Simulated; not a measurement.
# Quasiparticle gap of C3N4 (graphitic carbon nitride, triazine, flat), part 2 of 2

How far does one-shot GW move the PBE gap of C3N4 (graphitic carbon nitride, triazine, flat)?

PBE, then G0W0 on it, plane waves, PAW. Known limits of the many-body steps: not at the basis limit; coarse mesh for a sheet.

So far. Step 3 (The PBE band structure): The gap is direct, at Γ.

## (4) G0W0 on the 3×3×1 mesh

G0W0 replaces the xc potential by the self-energy, built once from these orbitals. Only a window of levels is corrected, while the sums run over the empty bands that the input names. This step takes PAW set soft_1 files.

This step: G0W0 on PBE, plane waves, PAW; PAW set soft_1.

input.yaml reads:

```yaml
crystal:
  lattice:
    - [4.7816677628, 0.0, 0.0]
    - [-2.3908338814, 4.141045755, 0.0]
    - [0.0, 0.0, 23.2]
  atoms:
    - { symbol: C, position: [0.1865246384, 0.8432623192, 0.5] }
    - { symbol: C, position: [0.6567376808, 0.3134753616, 0.5] }
    - { symbol: C, position: [0.6567376808, 0.8432623192, 0.5] }
    - { symbol: "N", position: [0.3368037031, 0.1631962969, 0.5] }
    - { symbol: "N", position: [0.3368037031, 0.6736074062, 0.5] }
    - { symbol: "N", position: [0.8263925938, 0.1631962969, 0.5] }
    - { symbol: "N", position: [0.8333333333, 0.6666666667, 0.5] }
  periodic: [true, true, false]
kpoints:
  mp_grid: { grid: [3, 3, 1] }
hamiltonian:
  xc: pbe
  pseudopotentials: { kind: paw, paw: { folder: soft_1 } }
scf:
  occupations: { method: fixed }
  convergence: { dr2_threshold: 1.0e-10 }
gw:
  n_empty_bands: 546
  ecut_chi: 65.0
  qp_bands: [v2, c2]
  qp_kpoints: band_edges
  screening: { model: contour_deformation }
```

On the command line:

```sh
$ dft run input.yaml --threads 4 --pin off --max-ram 17510MiB --backend cpu --events-out ev --progress --plain --runs-dir out
```

Numbers of over 12 decimals in the logs are rounded to 6 here.

What it wrote:

```text
[...]
Crystal: 7 atoms, lattice volume = 459.386 Å³
Basis set: ecut = 420 eV, 8879 PW (Γ)
Bands: 23, of which v1, the nominal top of the filled ones, is band 16 counted from 1 (15 counted from 0)
Symmetry: 12 space group operations
[...]
k-points: 3 of 9 (time reversal used)
[...]
SCF iter   1: F=—  HF=-2290.583921 eV  |F-HF|=—  |Δ(HF+E_count)|=         —  Δρ=5.71e-2  dr2=1.31e1  ethr=3.10e-3  ⟨swp⟩=6.7  Hψ=378  notcnv=0  defer=15
[...]
SCF iter  11: F=-2286.259150 eV  HF=-2286.259150 eV  |F-HF|=4.14e-11  |Δ(HF+E_count)|=   3.51e-9  Δρ=1.03e-7  dr2=2.53e-11  ethr=1.00e-12  ⟨swp⟩=17.3  Hψ=626  notcnv=0
SCF 1 converged in 11 iterations: F = -2286.259150 eV  dr2 = 2.53e-11
[...]
G₀W₀ screening: q 1/3
[... further progress lines ...]
[...]
SCF converged after 11 iterations
Free energy (F): -2286.259150 eV
[...]
Internal energy: -2286.259150 eV  (E = F + TS)
E sigma→0 (E₀):  -2286.259150 eV
Fermi energy:    -4.516363 eV
[...]
--- Band table (eV) ---
  k-point 0: bands = [... 12 lower, -8.1523, -7.1659, -4.5164, -4.5164, -2.8779, -2.8779, -0.9264 (-0.9268°), -0.2067 (-0.2222°), ... 3 higher]
  k-point 1: bands = [... 12 lower, -8.3293, -6.7330, -6.3942, -4.8443, -2.3149, -1.3325, 0.0186 (0.0183°), 0.7603 (0.7456°), ... 3 higher]
  k-point 2: bands = [... 12 lower, -7.9726, -7.9239, -6.2090, -5.5850, -2.4985, 0.0330, 1.6274 (1.6273°), 1.7992 (1.7990°), ... 3 higher]
  ° read free of the cell's end (the report's vacuum.weakly_bound_levels)
--- G₀W₀: contour deformation, 6 samples at zero and on the imaginary axis and 1 off it, 9 q-points, 546 empty bands' worth ---
  eigenvalues of the whole cell's RPA ε∞ on this k-mesh (on a slab, of 1 + 4πα/V) = 1.0742, 1.6340, 1.6340; static W/v taken at q = 0 is 0.741852
  gw.qp_kpoints: band_edges: 3 of 3 stored k-points solved, in 1 pass; an edge of the gap read off the rows below is read off those points alone
  `?` marks the rows in doubt; gw_qp.tsv's column doubts and the gw_qp event give each row's grounds
    ik  band        ε_KS         Σx   Σc(E_QP)       V_xc       Z   E_QP_lin       E_QP  E_QP is
     0    15     -4.5164   -24.3382     4.0432   -19.4882  0.7551    -5.3389    -5.3230  root
     0    16     -4.5164   -24.3382     4.0432   -19.4882  0.7551    -5.3389    -5.3230  root
     0    17     -2.8779   -10.3883    -3.1795   -15.3308  0.7800    -1.0435    -1.1149  root
     0    18     -2.8779   -10.3883    -3.1795   -15.3308  0.7800    -1.0435    -1.1149  root
     1    15     -6.3942   -23.9989     4.5574   -18.5521  0.7150    -7.3176    -7.2835  root
     1    16     -4.8443   -24.2774     4.1573   -19.2770  0.7491    -5.7061    -5.6875  root
     1    17     -2.3149   -10.8054    -3.4399   -16.1049  0.7691    -0.3574    -0.4553  root
     1    18     -1.3325   -10.3459    -3.7964   -15.9934  0.7597     0.6492     0.5186  root ?
     2    15     -6.2090   -20.1413     2.0665   -17.5010  0.7584    -6.7887    -6.7827  root
     2    16     -5.5850   -23.7963     4.2766   -18.6326  0.7344    -6.4984    -6.4721  root
     2    17     -2.4985   -10.3651    -3.3549   -15.5509  0.7746    -0.5803    -0.6677  root
     2    18      0.0330   -10.7222    -4.6638   -17.2087  0.7144     2.1096     1.8557  root ?
```

Wall time 1.8 min (4 threads of Arm Neoverse V1, shared host); peak memory 4.6 GiB; 6.8 min of CPU time.

Numbers from this step:

```yaml
bands_summed: 562
plane_waves_in_the_screening_matrix: 553
q_points_in_the_mesh: 9
g0w0_gap_on_the_mesh: 4.208 eV
k_of_the_valence_top: 0, 0, 0
k_of_the_conduction_bottom: 0, 0, 0
starting_gap_on_the_mesh: 1.638 eV
z_at_the_valence_top: 0.7551
z_at_the_conduction_bottom: 0.7800
least_direct_g0w0_gap_on_the_computed_points: 4.208 eV
```

The gap on the mesh goes from 1.64 eV to 4.21 eV, a correction of +2.57 eV. Between the two edge states, bare exchange in place of the xc potential would open the gap by 9.79 eV, and correlation takes back 7.22 eV.

Limits: finite bands, cutoff and mesh; coarse mesh for a sheet. v1 is the top filled band, c1 the lowest empty one. Levels before and after the correction, in eV, zero at the valence-band top of each column:

```csv
,conduction bottom,valence top
Kohn-Sham,1.64,0.00
G0W0,4.21,0.00
```

```csv
,level,occupation,energy (eV)
Kohn-Sham,Γ v2-v1,2,0.000
Kohn-Sham,Γ c1-c2,0,1.638
G0W0,Γ v2-v1,2,0.000
G0W0,Γ c1-c2,0,4.208
```

How the two edges are built up, in eV (the quasiparticle level is the starting level plus Σx plus Σc less Vxc):

```csv
run,edge,start,Σx,Σc,Vxc,Z,QP
G0W0,valence top,-4.52,-24.34,4.04,-19.49,0.76,-5.32
G0W0,conduction bottom,-2.88,-10.39,-3.18,-15.33,0.78,-1.11
```

## (5) What came out

```
PBE gap              : 1.64 eV, direct
G0W0 gap on the mesh : 4.21 eV, from k = Γ to k = Γ
GW settings          : 3×3×1 mesh, 546 empty bands, screening to 65 eV, PAW set soft_1 files
known limits         : not at the basis limit; coarse mesh for a sheet
```

What this shows: The correction moves the gap on the mesh from 1.64 eV to 4.21 eV (+2.57 eV): the valence edge shifts by −0.81 eV and the conduction edge by +1.76 eV on the run's own scale; in a sheet such absolute shifts are far from their band limit. Z is 0.76 and 0.78 at the edges, as usual for well-defined quasiparticles. The GW step took 1.8 min, about 18 times the 6 s of the PBE step. The run is at finite bands, cutoff and mesh; with a second rung (562 bands and 65 eV gave 4.21 eV, 1020 bands and 97.5 eV 4.18 eV), a line in one over the bands estimates the limit at 4.14 eV on this mesh. The mesh in the plane is coarse for a sheet; gap and any exciton binding can still move on denser ones.

[Paths, hosts, dates, memory and timing lines, banners, echoed tables and standing remarks are left out of the program output.]

[Logs are printed without paths, hosts, clocks, repeated set-up lines and the standing remarks that a program may print on its own settings, such as how far it seeks lower states.]

[Runs of the session that timed out or met a known fault of the program may be left out.]

[Cells called generated may have been cut or substituted from an entry of the Crystallography Open Database or the Materials Project.]

[Hosts, paths, dates, database ids (printed as entryN), source tags and the programs' standing remarks are cut or masked in the printed files.]
